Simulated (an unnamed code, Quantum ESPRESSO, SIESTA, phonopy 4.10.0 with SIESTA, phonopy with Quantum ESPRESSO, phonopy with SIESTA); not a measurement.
# BaHF (P3m1): what a setting does to phonons from forces, part 3 of 3

Aim: how the phonons of BaHF (P3m1) from displaced cells move with one setting.

Quantum ESPRESSO 7.5; DFT PBE, plane waves, GBRV ultrasoft pseudopotentials (first level; the others are named where they enter).

So far, highest optical zone-centre mode (no LO-TO term) (cm⁻¹): step 5 (force constants by phonopy, Quantum ESPRESSO PBE (own cell)) 671; step 10 (from forces to phonons, shift 0.001 Å) 808; step 13 (force constants by phonopy, shift 0.005 Å) 808; step 16 (from forces to phonons, shift 0.05 Å) 810; step 19 (from forces to phonons, shift 0.1 Å) 812.

The structure was built from a prototype and need not be the compound's stable phase.

**21. Displaced cells, shift 0.2 Å**

Level of this step: DFT PBE, numerical atomic orbitals (SZP), PseudoDojo norm-conserving pseudopotentials converted to PSML (SIESTA).

forces.py reads:

```python
import os
import numpy as np
from ase.io import read, write
from ase.units import Rydberg
from ase.calculators.siesta import Siesta
from ase.calculators.siesta.parameters import Species
from glob import glob

def calculator(label):
    return Siesta(label='siesta', directory=label, command='mpirun -n 4 siesta < PREFIX.fdf > PREFIX.out', xc='PBE', basis_set='SZP',
                  energy_shift=0.002 * Rydberg, mesh_cutoff=800 * Rydberg, spin='non-polarized', pseudo_path=os.path.abspath('pseudo'), symlink_pseudos=True,
                  species=[Species(symbol=e, basis_set='SZP', pseudopotential=e + '.psml') for e in ['Ba', 'F', 'H']],
                  fdf_arguments={'kgrid.MonkhorstPack': ['6 0 0 0.0', '0 6 0 0.0', '0 0 4 0.0'], 'SCF.DM.Tolerance': 1e-6, 'MaxSCFIterations': 200, 'SCF.MustConverge': True,
                                 'ElectronicTemperature': '0.01 eV', 'SCF.Mixer.Weight': 0.2, 'SCF.Mixer.History': 8, 'Diag.ParallelOverK': True,
                                 'Grid.CellSampling': ['0.5 0.5 0.0', '0.5 0.0 0.5', '0.0 0.5 0.5']})

forces = []
for name in sorted(glob('POSCAR-*')):
    atoms = read(name, format='vasp')
    atoms.calc = calculator(name.replace('POSCAR', 'disp'))
    forces.append(atoms.get_forces())
    print(name, 'energy', round(atoms.get_potential_energy(), 6), 'eV  largest force', round(float(abs(forces[-1]).max()), 5), 'eV/A', flush=True)
np.save('forces.npy', np.array(forces))
```

POSCAR reads:

```
Ba F  H 
 1.0000000000000000
     4.2777175931781448    0.0000000000000000    0.0000000000000000
    -2.1388587965890724    3.7046121059078998    0.0000000000000000
     0.0000000000000000    0.0000000000000000    5.2906139999999997
 Ba  F   H  
   1   1   1
Direct
  0.0000000000000000  0.0000000000000000  0.0155411000000000
  0.3333333333333334  0.6666666666666667  0.1751548000000000
  0.6666666666666667  0.3333333333333334  0.8093041000000000
```

displace.py reads:

```python
import phonopy
from phonopy.interface.calculator import read_crystal_structure, write_supercells_with_displacements

cell, info = read_crystal_structure('POSCAR', interface_mode='vasp')
ph = phonopy.Phonopy(cell, supercell_matrix=[1, 1, 1], primitive_matrix='P')
ph.generate_displacements(distance=0.2)
write_supercells_with_displacements('vasp', ph.supercell, ph.supercells_with_displacements)
ph.save('phonopy_disp.yaml')
print(len(ph.supercells_with_displacements), 'displaced supercells of', len(ph.supercell), 'atoms')
```

Launch:

```bash
> python displace.py
> python forces.py
```

Log:

```text
POSCAR-001 energy -1451.521252 eV  largest force 1.07415 eV/A
POSCAR-002 energy -1451.641971 eV  largest force 0.85673 eV/A
POSCAR-003 energy -1451.701669 eV  largest force 0.58125 eV/A
POSCAR-004 energy -1451.496353 eV  largest force 0.94826 eV/A
POSCAR-005 energy -1451.591544 eV  largest force 0.67118 eV/A
POSCAR-006 energy -1451.675542 eV  largest force 0.51248 eV/A
```

The largest force components lie between 0.51 and 1.1 eV/Å.

**22. Force constants by phonopy, shift 0.2 Å**

phonons.py reads:

```python
import numpy as np
import phonopy

ph = phonopy.load('phonopy_disp.yaml', produce_fc=False, is_nac=False)
f = np.load('forces.npy')
ph.forces = f - f.mean(axis=1, keepdims=True)
ph.produce_force_constants()
ph.symmetrize_force_constants()
ph.run_qpoints([[0, 0, 0]])
print('THz', np.round(ph.qpoints.frequencies[0], 3))
ph.set_irreps([0, 0, 0], degeneracy_tolerance=0.05)
ph.show_irreps()
```

Launch:

```bash
> python phonons.py
```

Log:

```text
THz [-0.    -0.     0.     5.101  9.349  9.349 18.544 24.552 24.552]

-------------------------------
  Irreducible representations
-------------------------------
q-point: [0. 0. 0.]
Point group: 3m
Point group at q-point: 3m

Original rotation matrices:

     1         2         3         4         5         6
 --------  --------  --------  --------  --------  --------
  1  0  0   0 -1  0  -1  1  0   0 -1  0  -1  1  0   1  0  0
  0  1  0   1 -1  0  -1  0  0  -1  0  0   0  1  0   1 -1  0
  0  0  1   0  0  1   0  0  1   0  0  1   0  0  1   0  0  1

Transformation matrix:

 1.000  0.000  0.000
 0.000  1.000  0.000
 0.000  0.000  1.000

Rotation matrices after transformation matrix:

     E        C3        C3        sgv       sgv       sgv
 --------  --------  --------  --------  --------  --------
  1  0  0   0 -1  0  -1  1  0   0 -1  0  -1  1  0   1  0  0
  0  1  0   1 -1  0  -1  0  0  -1  0  0   0  1  0   1 -1  0
  0  0  1   0  0  1   0  0  1   0  0  1   0  0  1   0  0  1

Character table:

  1 (  -0.000): Not found. Try adjusting tolerance value in IRREPS.
    ( 3,   0.0) ( 0,   0.0) ( 0,   0.0) ( 1,   0.0) ( 1,   0.0) ( 1,   0.0)

  4 (   5.101): A1
    ( 1,   0.0) ( 1,   0.0) ( 1,   0.0) ( 1,   0.0) ( 1,   0.0) ( 1,   0.0)

  5 (   9.349): E
    ( 2,   0.0) ( 1, 180.0) ( 1, 180.0) ( 0,   0.0) ( 0,   0.0) ( 0,   0.0)

  7 (  18.544): A1
    ( 1,   0.0) ( 1,   0.0) ( 1,   0.0) ( 1,   0.0) ( 1,   0.0) ( 1,   0.0)

  8 (  24.552): E
    ( 2,   0.0) ( 1, 180.0) ( 1, 180.0) ( 0,   0.0) ( 0,   0.0) ( 0,   0.0)
```

The highest optical mode goes from 671 cm⁻¹ in the first run to 819 cm⁻¹ in the same cell.

**23. The two compared: Quantum ESPRESSO PBE GBRV ultrasoft 45 (own cell) and SIESTA PBE SZP, shift 0.2 A**

Modes are paired by rank here, not by symmetry.

Numbers from this step:

| Property | Result |
| --- | --- |
| root-mean-square difference | 107.8 cm⁻¹ |
| largest difference | 148.1 cm⁻¹ |

Mode numbers are those of the first run; the acoustic modes at Γ are left out. Frequencies side by side, by row:

| q (reciprocal lattice) | mode | Quantum ESPRESSO PBE GBRV ultrasoft 45 (own cell) (cm⁻¹) | SIESTA PBE SZP, shift 0.2 A (cm⁻¹) |
| --- | --- | --- | --- |
| 0 0 0 | 4 | 155 | 170.1 |
| 0 0 0 | 5 | 203.6 | 311.9 |
| 0 0 0 | 6 | 203.6 | 311.9 |
| 0 0 0 | 7 | 571.8 | 618.6 |
| 0 0 0 | 8 | 670.9 | 819 |
| 0 0 0 | 9 | 670.9 | 819 |

The largest difference on the solved modes is 148.1 cm⁻¹, 22 % of the first level's highest frequency, between 671 and 819 cm⁻¹ as paired by rank.

**24. The ladder**

Results are set side by side.

Optical modes at the zone centre, no LO-TO term. Levels:

| level | volume (Å³/atom) | highest (cm⁻¹) | median (cm⁻¹) | lowest optical (cm⁻¹) | imaginary modes |
| --- | --- | --- | --- | --- | --- |
| Quantum ESPRESSO PBE GBRV ultrasoft 45 (own cell) | 27.95 | 670.9 | 387.7 | 155 | 0 |
| SIESTA PBE SZP, shift 0.02 A | 27.95 | 808.3 | 460.4 | 168.7 | 0 |
| SIESTA PBE SZP, shift 0.001 A | 27.95 | 808.2 | 459.6 | 168.1 | 0 |
| SIESTA PBE SZP, shift 0.005 A | 27.95 | 807.7 | 459.6 | 168 | 0 |
| SIESTA PBE SZP, shift 0.05 A | 27.95 | 810.5 | 462.4 | 170.3 | 0 |
| SIESTA PBE SZP, shift 0.1 A | 27.95 | 811.7 | 462.8 | 169.8 | 0 |
| SIESTA PBE SZP, shift 0.2 A | 27.95 | 819 | 465.2 | 170.1 | 0 |

The highest mode spans 670.9 to 819.0 cm⁻¹ over the rows.

**25. Summary of results**

```
space group after relaxation                                                       : P3m1
highest and lowest optical mode, Quantum ESPRESSO PBE GBRV ultrasoft 45 (own cell) : 671 and 155 cm⁻¹
highest and lowest optical mode, SIESTA PBE SZP, shift 0.02 A                      : 808 and 169 cm⁻¹
highest and lowest optical mode, SIESTA PBE SZP, shift 0.001 A                     : 808 and 168 cm⁻¹
highest and lowest optical mode, SIESTA PBE SZP, shift 0.005 A                     : 808 and 168 cm⁻¹
highest and lowest optical mode, SIESTA PBE SZP, shift 0.05 A                      : 810 and 170 cm⁻¹
highest and lowest optical mode, SIESTA PBE SZP, shift 0.1 A                       : 812 and 170 cm⁻¹
highest and lowest optical mode, SIESTA PBE SZP, shift 0.2 A                       : 819 and 170 cm⁻¹
highest optical zone-centre mode (no LO-TO term) (first level)                     : 670.9 cm⁻¹
```

What this shows: Beside shift 0.02 A, shift 0.001 A, shift 0.005 A, shift 0.05 A and shift 0.1 A hold all modes within the tolerance of 7 cm⁻¹, while shift 0.2 A moves one by 10.7 cm⁻¹. Against the plane-wave reference shift 0.02 A misses by 15 % of its highest frequency (root mean square), an offset that the series doesn't resolve (program, basis, potentials). With Quantum ESPRESSO PBE the optical modes of BaHF at the zone centre run from 155 to 671 cm⁻¹, so it is stable at Γ. Without the LO-TO term the highest polar mode is the transverse one. No row of the table has an imaginary mode at the zone centre; other wavevectors were not solved. All members share one cell. Only the limit of small shifts gives harmonic frequencies; anharmonic terms grow as the square of the shift, soonest in soft modes. Linewidths and thermal expansion are left out. Spin-orbit coupling is left out, which can matter for the heavy elements here. The structure is a hypothetical one, built on a prototype.

[Host names and launcher messages were left out of these logs when they were recorded.]

[Logs are printed without paths, hosts, clocks, repeated set-up lines and the standing remarks that a program may print on its own settings, such as how far it seeks lower states.]

[Hosts, paths, dates, database ids (printed as entryN), source tags and the programs' standing remarks are cut or masked in the printed files.]
